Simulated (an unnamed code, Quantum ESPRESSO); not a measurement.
# Charging 1T-SrClBr, 1 layer, part 3 of 5

Aim: potential against charge for 1T-SrClBr, 1 layer facing a metal electrode, and the capacitance that follows.

Quantum ESPRESSO 7.5; plane-wave DFT, PBE, GBRV ultrasoft pseudopotentials; geometry by the unnamed code with PAW datasets.

So far: Starting point; Geometry from the unnamed code; Self-consistent run: charge -0.0444 e a cell; Ground state: charge -0.0222 e.

## 5. SCF with pw.x

Input file q2.in:

```
&control
  prefix = 'q2'
  outdir = './out'
  pseudo_dir = './pseudo'
  calculation = 'scf'
  tprnfor = .true.
/
&system
  ibrav = 0
  nat = 3
  ntyp = 3
  ecutwfc = 40
  ecutrho = 200
  occupations = 'smearing'
  smearing = 'fd'
  degauss = 0.004
  assume_isolated = 'esm'
  esm_bc = 'bc3'
  tot_charge = 0.0
/
&electrons
  conv_thr = 1e-08
  mixing_beta = 0.4
  electron_maxstep = 120
  mixing_mode = 'local-TF'
  startingpot = 'file'
/
ATOMIC_SPECIES
  Br  79.9040  br_pbe_v1.4.uspp.F.UPF
  Sr  87.6200  sr_pbe_v1.uspp.F.UPF
  Cl  35.4500  cl_pbe_v1.4.uspp.F.UPF
CELL_PARAMETERS angstrom
  4.51668594109104 -0.00000000000000 0.00000000000000
  -2.25834297054552 3.91156476590087 0.00000000000000
  0.00000000000000 0.00000000000000 19.57012226010000
ATOMIC_POSITIONS crystal
  Br  0.666666666667 0.333333333333 0.026306334614
  Sr  -0.000000000000 0.000000000000 0.108905622455
  Cl  0.333333333333 0.666666666667 0.178086869825
K_POINTS automatic
  24 24 1 0 0 0
```

Started as:

```
$ cp -r out/q1.save out/q2.save
$ OMP_NUM_THREADS=1 mpirun -n 4 pw.x -nk 4 -in q2.in > q2.out
```

What it wrote:

```text
[banner, memory and clock lines left out]
Program PWSCF v.7.5 starts
[...]
Message from routine setup:
[...]
number of electrons       =        24.00
     number of Kohn-Sham states=           16
     kinetic-energy cutoff     =      40.0000  Ry
     charge density cutoff     =     200.0000  Ry
[...]
number of k points=    61  Fermi-Dirac smearing, width (Ry)=  0.0040
[...]
Dense  grid:   111377 G-vectors     FFT dimensions: (  40,  40, 180)
[...]
The initial density is read from file :
[...]
negative rho (up, down):  8.162E-02 0.000E+00
     Starting wfcs are   21 randomized atomic wfcs
[...]
negative rho (up, down):  8.173E-02 0.000E+00
[...]
estimated scf accuracy    <       0.00128046 Ry
[...]
negative rho (up, down):  8.198E-02 0.000E+00
[...]
estimated scf accuracy    <       0.00094976 Ry
[...]
negative rho (up, down):  8.189E-02 0.000E+00
[...]
estimated scf accuracy    <       0.00035107 Ry
[...]
negative rho (up, down):  8.159E-02 0.000E+00
[...]
estimated scf accuracy    <       0.00016823 Ry
[...]
negative rho (up, down):  8.156E-02 0.000E+00
[...]
estimated scf accuracy    <       0.00004654 Ry
[...]
negative rho (up, down):  8.168E-02 0.000E+00
[...]
estimated scf accuracy    <       0.00002075 Ry
[...]
negative rho (up, down):  8.173E-02 0.000E+00
[...]
estimated scf accuracy    <       0.00001299 Ry
[...]
negative rho (up, down):  8.171E-02 0.000E+00
[...]
estimated scf accuracy    <       0.00001221 Ry
[...]
negative rho (up, down):  8.169E-02 0.000E+00
[...]
estimated scf accuracy    <       0.00000479 Ry
[...]
negative rho (up, down):  8.167E-02 0.000E+00
[...]
estimated scf accuracy    <       0.00001095 Ry
[...]
negative rho (up, down):  8.172E-02 0.000E+00
[...]
estimated scf accuracy    <       0.00000529 Ry
[...]
negative rho (up, down):  8.174E-02 0.000E+00
[...]
estimated scf accuracy    <       0.00000245 Ry
[...]
negative rho (up, down):  8.173E-02 0.000E+00
[...]
estimated scf accuracy    <       0.00000156 Ry
[...]
negative rho (up, down):  8.173E-02 0.000E+00
[...]
estimated scf accuracy    <       0.00000128 Ry
[...]
negative rho (up, down):  8.173E-02 0.000E+00
[...]
estimated scf accuracy    <       0.00000155 Ry
[...]
negative rho (up, down):  8.170E-02 0.000E+00
[...]
estimated scf accuracy    <       0.00000230 Ry
[...]
negative rho (up, down):  8.170E-02 0.000E+00
[...]
estimated scf accuracy    <       0.00000350 Ry
[...]
negative rho (up, down):  8.171E-02 0.000E+00
[...]
estimated scf accuracy    <       0.00000265 Ry
[...]
negative rho (up, down):  8.171E-02 0.000E+00
[...]
estimated scf accuracy    <       0.00000164 Ry
[...]
negative rho (up, down):  8.169E-02 0.000E+00
[...]
estimated scf accuracy    <       0.00000125 Ry
[...]
negative rho (up, down):  8.169E-02 0.000E+00
[...]
estimated scf accuracy    <       0.00000004 Ry
[...]
negative rho (up, down):  8.169E-02 0.000E+00
[...]
estimated scf accuracy    <       0.00000043 Ry
[...]
negative rho (up, down):  8.169E-02 0.000E+00
[...]
estimated scf accuracy    <       0.00000014 Ry
[...]
negative rho (up, down):  8.169E-02 0.000E+00
[...]
estimated scf accuracy    <       0.00000001 Ry
[...]
negative rho (up, down):  8.169E-02 0.000E+00
[...]
the Fermi energy is    -3.8416 ev
!    total energy              =    -150.78878633 Ry
     estimated scf accuracy    <          7.3E-09 Ry
     smearing contrib. (-TS)   =      -0.00000000 Ry
     internal energy E=F+TS    =    -150.78878633 Ry
[...]
one-electron contribution =   -3066.86069442 Ry
     hartree contribution      =    1532.98003848 Ry
     xc contribution           =     -53.93600622 Ry
     ewald contribution        =    1437.02787583 Ry
     convergence has been achieved in  25 iterations
     negative rho (up, down):  8.169E-02 0.000E+00
[...]
Total force =     0.000288     Total SCF correction =     0.000274
[...]
```

Hardware: 4 MPI ranks of Arm Neoverse V2, shared host.

This step gave:

| Quantity | Value |
| --- | --- |
| Fermi energy | -3.842 eV |
| vacuum line at the lower end of the cell, over the Fermi level | 4.254 eV |
| slope of the potential above | -1.81e-5 eV/Å |
| vacuum line at the upper end of the cell, over the Fermi level | 3.842 eV |

The run needed 25 iterations to bring the estimated error under 1e-08 Ry.

The electrode's potential over the Fermi level goes from 0.948 to 3.842 eV, the far face's from 2.626 to 4.254 eV. The neutral sheet has a gap, in which the smearing places the Fermi level.

## 6. Self-consistent run: charge 0.0222 e

q3.in is the input of step 5 with these lines changed:

```diff
@@ -1,3 +1,3 @@
 &control
-  prefix = 'q2'
+  prefix = 'q3'
   outdir = './out'
@@ -18,3 +18,3 @@
   esm_bc = 'bc3'
-  tot_charge = 0.0
+  tot_charge = 0.0222
 /
```

Started as:

```
$ cp -r out/q2.save out/q3.save
$ OMP_NUM_THREADS=1 mpirun -n 4 pw.x -nk 4 -in q3.in > q3.out
```

What it wrote:

```text
[banner, memory and clock lines left out]
Program PWSCF v.7.5 starts
[...]
Message from routine setup:
[...]
number of electrons       =        23.98
     number of Kohn-Sham states=           16
     kinetic-energy cutoff     =      40.0000  Ry
     charge density cutoff     =     200.0000  Ry
[...]
number of k points=    61  Fermi-Dirac smearing, width (Ry)=  0.0040
[...]
Dense  grid:   111377 G-vectors     FFT dimensions: (  40,  40, 180)
[...]
The initial density is read from file :
[...]
negative rho (up, down):  8.162E-02 0.000E+00
     Starting wfcs are   21 randomized atomic wfcs
[...]
negative rho (up, down):  8.173E-02 0.000E+00
[...]
estimated scf accuracy    <       0.00086707 Ry
[...]
negative rho (up, down):  8.183E-02 0.000E+00
[...]
estimated scf accuracy    <       0.00063779 Ry
[...]
negative rho (up, down):  8.199E-02 0.000E+00
[...]
estimated scf accuracy    <       0.00040331 Ry
[...]
negative rho (up, down):  8.189E-02 0.000E+00
[...]
estimated scf accuracy    <       0.00020620 Ry
[...]
negative rho (up, down):  8.153E-02 0.000E+00
[...]
estimated scf accuracy    <       0.00011433 Ry
[...]
negative rho (up, down):  8.157E-02 0.000E+00
[...]
estimated scf accuracy    <       0.00032718 Ry
[...]
negative rho (up, down):  8.164E-02 0.000E+00
[...]
estimated scf accuracy    <       0.00023558 Ry
[...]
negative rho (up, down):  8.165E-02 0.000E+00
[...]
estimated scf accuracy    <       0.00002951 Ry
[...]
negative rho (up, down):  8.164E-02 0.000E+00
[...]
estimated scf accuracy    <       0.00002215 Ry
[...]
negative rho (up, down):  8.166E-02 0.000E+00
[...]
estimated scf accuracy    <       0.00002901 Ry
[...]
negative rho (up, down):  8.167E-02 0.000E+00
[...]
estimated scf accuracy    <       0.00001565 Ry
[...]
negative rho (up, down):  8.167E-02 0.000E+00
[...]
estimated scf accuracy    <       0.00000072 Ry
[...]
negative rho (up, down):  8.168E-02 0.000E+00
[...]
estimated scf accuracy    <       0.00000042 Ry
[...]
negative rho (up, down):  8.169E-02 0.000E+00
[...]
estimated scf accuracy    <       0.00000035 Ry
[...]
negative rho (up, down):  8.172E-02 0.000E+00
[...]
estimated scf accuracy    <       0.00000037 Ry
[...]
negative rho (up, down):  8.170E-02 0.000E+00
[...]
estimated scf accuracy    <       0.00000022 Ry
[...]
negative rho (up, down):  8.170E-02 0.000E+00
[...]
estimated scf accuracy    <       0.00000008 Ry
[...]
negative rho (up, down):  8.170E-02 0.000E+00
[...]
estimated scf accuracy    <       0.00000003 Ry
[...]
negative rho (up, down):  8.170E-02 0.000E+00
[...]
estimated scf accuracy    <       0.00000005 Ry
[...]
negative rho (up, down):  8.171E-02 0.000E+00
[...]
the Fermi energy is    -8.5981 ev
!    total energy              =    -150.77595884 Ry
     estimated scf accuracy    <          6.8E-09 Ry
     smearing contrib. (-TS)   =      -0.00047203 Ry
     internal energy E=F+TS    =    -150.77548681 Ry
[...]
one-electron contribution =   -3064.50903831 Ry
     hartree contribution      =    1530.62819261 Ry
     xc contribution           =     -53.92251693 Ry
     ewald contribution        =    1437.02787583 Ry
     convergence has been achieved in  20 iterations
     negative rho (up, down):  8.171E-02 0.000E+00
[...]
Total force =     0.005028     Total SCF correction =     0.000219
[...]
```

This step gave:

| Quantity | Value |
| --- | --- |
| Fermi energy | -8.598 eV |
| vacuum line at the lower end of the cell, over the Fermi level | 7.601 eV |
| slope of the potential above | 0.2273 eV/Å |
| vacuum line at the upper end of the cell, over the Fermi level | 8.598 eV |

The electrode's potential over the Fermi level goes from 3.842 to 8.598 eV, the far face's from 4.254 to 7.601 eV. The neutral sheet has a gap, in which the smearing places the Fermi level.

## 7. Self-consistent run: charge 0.0444 e

q4.in is the input of step 6 with these lines changed:

```diff
@@ -1,3 +1,3 @@
 &control
-  prefix = 'q3'
+  prefix = 'q4'
   outdir = './out'
@@ -18,3 +18,3 @@
   esm_bc = 'bc3'
-  tot_charge = 0.0222
+  tot_charge = 0.0444
 /
```

Started as:

```
$ cp -r out/q3.save out/q4.save
$ OMP_NUM_THREADS=1 mpirun -n 4 pw.x -nk 4 -in q4.in > q4.out
```

What it wrote:

```text
[banner, memory and clock lines left out]
Program PWSCF v.7.5 starts
[...]
Message from routine setup:
[...]
number of electrons       =        23.96
     number of Kohn-Sham states=           16
     kinetic-energy cutoff     =      40.0000  Ry
     charge density cutoff     =     200.0000  Ry
[...]
number of k points=    61  Fermi-Dirac smearing, width (Ry)=  0.0040
[...]
Dense  grid:   111377 G-vectors     FFT dimensions: (  40,  40, 180)
[...]
The initial density is read from file :
[...]
negative rho (up, down):  8.163E-02 0.000E+00
     Starting wfcs are   21 randomized atomic wfcs
[...]
negative rho (up, down):  8.174E-02 0.000E+00
[...]
estimated scf accuracy    <       0.00102586 Ry
[...]
negative rho (up, down):  8.188E-02 0.000E+00
[...]
estimated scf accuracy    <       0.00075140 Ry
[...]
negative rho (up, down):  8.208E-02 0.000E+00
[...]
estimated scf accuracy    <       0.00042981 Ry
[...]
negative rho (up, down):  8.196E-02 0.000E+00
[...]
estimated scf accuracy    <       0.00019397 Ry
[...]
negative rho (up, down):  8.151E-02 0.000E+00
[...]
estimated scf accuracy    <       0.00010905 Ry
[...]
negative rho (up, down):  8.156E-02 0.000E+00
[...]
estimated scf accuracy    <       0.00021656 Ry
[...]
negative rho (up, down):  8.168E-02 0.000E+00
[...]
estimated scf accuracy    <       0.00013273 Ry
[...]
negative rho (up, down):  8.169E-02 0.000E+00
[...]
estimated scf accuracy    <       0.00001574 Ry
[...]
negative rho (up, down):  8.169E-02 0.000E+00
[...]
estimated scf accuracy    <       0.00000490 Ry
[...]
negative rho (up, down):  8.170E-02 0.000E+00
[...]
estimated scf accuracy    <       0.00000497 Ry
[...]
negative rho (up, down):  8.166E-02 0.000E+00
[...]
estimated scf accuracy    <       0.00000601 Ry
[...]
negative rho (up, down):  8.166E-02 0.000E+00
[...]
estimated scf accuracy    <       0.00000394 Ry
[...]
negative rho (up, down):  8.168E-02 0.000E+00
[...]
estimated scf accuracy    <       0.00000555 Ry
[...]
negative rho (up, down):  8.172E-02 0.000E+00
[...]
estimated scf accuracy    <       0.00000286 Ry
[...]
negative rho (up, down):  8.171E-02 0.000E+00
[...]
estimated scf accuracy    <       0.00000584 Ry
[...]
negative rho (up, down):  8.171E-02 0.000E+00
[...]
estimated scf accuracy    <       0.00000565 Ry
[...]
negative rho (up, down):  8.172E-02 0.000E+00
[...]
estimated scf accuracy    <       0.00000512 Ry
[...]
negative rho (up, down):  8.175E-02 0.000E+00
[...]
estimated scf accuracy    <       0.00000627 Ry
[...]
negative rho (up, down):  8.174E-02 0.000E+00
[...]
estimated scf accuracy    <       0.00000355 Ry
[...]
negative rho (up, down):  8.174E-02 0.000E+00
[...]
estimated scf accuracy    <       0.00000089 Ry
[...]
negative rho (up, down):  8.173E-02 0.000E+00
[...]
estimated scf accuracy    <       0.00000058 Ry
[...]
negative rho (up, down):  8.174E-02 0.000E+00
[...]
estimated scf accuracy    <       0.00000045 Ry
[...]
negative rho (up, down):  8.173E-02 0.000E+00
[...]
estimated scf accuracy    <       0.00000004 Ry
[...]
negative rho (up, down):  8.173E-02 0.000E+00
[...]
estimated scf accuracy    <       0.00000021 Ry
[...]
negative rho (up, down):  8.173E-02 0.000E+00
[...]
the Fermi energy is    -9.9861 ev
!    total energy              =    -150.76079112 Ry
     estimated scf accuracy    <          2.8E-09 Ry
     smearing contrib. (-TS)   =      -0.00080050 Ry
     internal energy E=F+TS    =    -150.75999062 Ry
[...]
one-electron contribution =   -3062.16920275 Ry
     hartree contribution      =    1528.29004491 Ry
     xc contribution           =     -53.90870861 Ry
     ewald contribution        =    1437.02787583 Ry
     convergence has been achieved in  25 iterations
     negative rho (up, down):  8.173E-02 0.000E+00
[...]
Total force =     0.009634     Total SCF correction =     0.000126
[...]
```

Read from the output:

- Fermi energy: -9.986 eV
- vacuum line at the lower end of the cell, over the Fermi level: 7.596 eV
- slope of the potential above: 0.4547 eV/Å
- vacuum line at the upper end of the cell, over the Fermi level: 9.986 eV

The electrode's potential over the Fermi level goes from 8.598 to 9.986 eV, the far face's from 7.601 to 7.596 eV.

## 8. SCF with pw.x: charge 0.0888 e

q5.in is the input of step 7 with these lines changed:

```diff
@@ -1,3 +1,3 @@
 &control
-  prefix = 'q4'
+  prefix = 'q5'
   outdir = './out'
@@ -18,3 +18,3 @@
   esm_bc = 'bc3'
-  tot_charge = 0.0444
+  tot_charge = 0.0888
 /
```

Started as:

```
$ cp -r out/q4.save out/q5.save
$ OMP_NUM_THREADS=1 mpirun -n 4 pw.x -nk 4 -in q5.in > q5.out
```

What it wrote:

```text
[banner, memory and clock lines left out]
Program PWSCF v.7.5 starts
[...]
Message from routine setup:
[...]
number of electrons       =        23.91
     number of Kohn-Sham states=           16
     kinetic-energy cutoff     =      40.0000  Ry
     charge density cutoff     =     200.0000  Ry
[...]
number of k points=    61  Fermi-Dirac smearing, width (Ry)=  0.0040
[...]
Dense  grid:   111377 G-vectors     FFT dimensions: (  40,  40, 180)
[...]
The initial density is read from file :
[...]
negative rho (up, down):  8.157E-02 0.000E+00
     Starting wfcs are   21 randomized atomic wfcs
[...]
negative rho (up, down):  8.174E-02 0.000E+00
[...]
estimated scf accuracy    <       0.00538381 Ry
[...]
negative rho (up, down):  8.277E-02 0.000E+00
[...]
estimated scf accuracy    <       0.00403274 Ry
[...]
negative rho (up, down):  8.236E-02 0.000E+00
[...]
estimated scf accuracy    <       0.00064808 Ry
[...]
negative rho (up, down):  8.201E-02 0.000E+00
[...]
estimated scf accuracy    <       0.00035638 Ry
[...]
negative rho (up, down):  8.184E-02 0.000E+00
[...]
estimated scf accuracy    <       0.00012618 Ry
[...]
negative rho (up, down):  8.175E-02 0.000E+00
[...]
estimated scf accuracy    <       0.00008821 Ry
[...]
negative rho (up, down):  8.171E-02 0.000E+00
[...]
estimated scf accuracy    <       0.00003140 Ry
[...]
negative rho (up, down):  8.171E-02 0.000E+00
[...]
estimated scf accuracy    <       0.00001804 Ry
[...]
negative rho (up, down):  8.178E-02 0.000E+00
[...]
estimated scf accuracy    <       0.00001245 Ry
[...]
negative rho (up, down):  8.175E-02 0.000E+00
[...]
estimated scf accuracy    <       0.00001871 Ry
[...]
negative rho (up, down):  8.192E-02 0.000E+00
[...]
estimated scf accuracy    <       0.00001310 Ry
[...]
negative rho (up, down):  8.186E-02 0.000E+00
[...]
estimated scf accuracy    <       0.00000217 Ry
[...]
negative rho (up, down):  8.182E-02 0.000E+00
[...]
estimated scf accuracy    <       0.00000024 Ry
[...]
negative rho (up, down):  8.181E-02 0.000E+00
[...]
estimated scf accuracy    <       0.00000034 Ry
[...]
negative rho (up, down):  8.173E-02 0.000E+00
[...]
estimated scf accuracy    <       0.00000031 Ry
[...]
negative rho (up, down):  8.175E-02 0.000E+00
[...]
estimated scf accuracy    <       0.00000006 Ry
[...]
negative rho (up, down):  8.174E-02 0.000E+00
[...]
estimated scf accuracy    <       0.00000007 Ry
[...]
negative rho (up, down):  8.175E-02 0.000E+00
[...]
estimated scf accuracy    <       0.00000003 Ry
[...]
negative rho (up, down):  8.176E-02 0.000E+00
[...]
estimated scf accuracy    <       0.00000006 Ry
[...]
negative rho (up, down):  8.176E-02 0.000E+00
[...]
the Fermi energy is   -12.6877 ev
!    total energy              =    -150.72377697 Ry
     estimated scf accuracy    <          6.6E-09 Ry
     smearing contrib. (-TS)   =      -0.00129760 Ry
     internal energy E=F+TS    =    -150.72247937 Ry
[...]
one-electron contribution =   -3057.51389883 Ry
     hartree contribution      =    1523.64391495 Ry
     xc contribution           =     -53.88037132 Ry
     ewald contribution        =    1437.02787583 Ry
     convergence has been achieved in  20 iterations
     negative rho (up, down):  8.176E-02 0.000E+00
[...]
Total force =     0.017095     Total SCF correction =     0.000259
[...]
```

Read from the output:

- Fermi energy: -12.69 eV
- vacuum line at the lower end of the cell, over the Fermi level: 7.550 eV
- slope of the potential above: 0.9094 eV/Å
- vacuum line at the upper end of the cell, over the Fermi level: 12.69 eV

The electrode's potential over the Fermi level goes from 9.986 to 12.687 eV, the far face's from 7.596 to 7.550 eV.

Gauss's law asks for a slope of 180.95 q/A = 0.910 eV/Å in the gap; the run gives 0.909.

Each curve counts from the Fermi level of its own run.

The potential energy (potential at -0.0222 e) oscillates, so the rows of the table below give means over windows of 1 Å about each position, cut where the curve ends. Its maxima inside the range that stand out by 2 % of the span (Å: eV): 0.4: 3.30, 2.9: -6.69, 5.3: 1.86. Its minima: 0.0: -1.78, 2.2: -14.6, 3.5: -9.91.

The runs together. Table of potential energy by z; means over each step:

```
z (Å)  potential at -0.0222 e (eV)  potential at 0 e (eV)  potential at 0.0222 e (eV)  potential at 0.0444 e (eV)  potential at 0.0888 e (eV)
   -9                         2.63                   4.25                        7.60                        7.60                        7.55
   -8                         2.63                   4.25                        7.60                        7.60                        7.55
   -7                         2.63                   4.25                        7.60                        7.60                        7.55
   -6                         2.63                   4.25                        7.60                        7.60                        7.55
   -5                         2.63                   4.25                        7.60                        7.60                        7.55
   -4                         2.62                   4.25                        7.60                        7.60                        7.55
   -3                         2.62                   4.25                        7.60                        7.60                        7.55
   -2                         2.60                   4.24                        7.58                        7.58                        7.53
   -1                         2.20                   3.83                        7.18                        7.18                        7.13
    0                        0.343                   1.99                        5.34                        5.34                        5.30
    1                        -2.49                 -0.841                        2.53                        2.54                        2.53
    2                        -12.0                  -10.3                       -6.89                       -6.84                       -6.79
    3                        -8.45                  -6.75                       -3.28                       -3.18                       -3.05
    4                        -3.61                  -1.87                        1.67                        1.84                        2.09
    5                         1.68                   3.54                        7.23                        7.54                        8.09
    6                         1.78                   3.83                        7.73                        8.26                        9.24
    7                         1.58                   3.84                        7.96                        8.72                        10.2
    8                         1.35                   3.84                        8.19                        9.17                        11.1
    9                         1.13                   3.84                        8.42                        9.63                        12.0
```

(Continued in part 4 of 5.)

[Logs are printed without paths, hosts, clocks, repeated set-up lines and the standing remarks that a program may print on its own settings, such as how far it seeks lower states.]

[Hosts, paths, dates, database ids (printed as entryN), source tags and the programs' standing remarks are cut or masked in the printed files.]

[Maps of the electrostatic potential energy from the unnamed code leave out the sawtooth potential of an applied field or a dipole correction, so their vacuum need not be flat; planar profiles and work functions include it.]
